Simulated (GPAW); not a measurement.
Planning a run of GPAW 26.7.0 on PbS (honeycomb monolayer). The input:

```python
import json
import numpy as np
from gpaw.mpi import world
from gpaw.response.g0w0 import G0W0

gw = G0W0('full.gpw',
    filename='gw',
    kpts=[0, 1],
    bands=(8, 12),
    ecut=48,
    nbands=116,
    truncation='2D',
    integrate_gamma='sphere',
    q0_correction=True,
    frequencies={'type': 'nonlinear', 'domega0': 0.15, 'omega2': 15.0},
    eta=0.1,
    nblocksmax=True)
gw.calculate()
res = {mode: {k: v for k, v in r.items() if k != 'sigma_eskwn'}
       for mode, r in gw.all_results.items()}

if world.rank == 0:
    with open('result.json', 'w') as f:
        json.dump(res, f, default=lambda x: x.tolist())
```

```sh
mpirun -n 4 gpaw python run.py
```

The stored states that it reads are on a 6×6×1 mesh. The cell holds 2 atoms: 1 Pb and 1 S. Cell: a = 3.956 Å, b = 3.956 Å, c = 11.400 Å, α = 90.0°, β = 90.0°, γ = 120.0°. Vacuum lies along c.

Question: Estimate wall time and host memory on 4 MPI ranks of Arm Neoverse V1, shared host.

It took 31 s; on shared hardware allow 15 s to 62 s. Peak host memory was 1.5 GiB.

The screening grows as filled bands × empty bands × pairs of k points, times the square of the screening basis for the matrix.

[Paths, hosts, dates, memory and timing lines, banners, echoed tables and standing remarks are left out of the program output.]

[Logs are printed without paths, hosts, clocks, repeated set-up lines and the standing remarks that a program may print on its own settings, such as how far it seeks lower states.]

[Runs of the session that timed out or met a known fault of the program may be left out.]

[Hosts, paths, dates, database ids (printed as entryN), source tags and the programs' standing remarks are cut or masked in the printed files.]
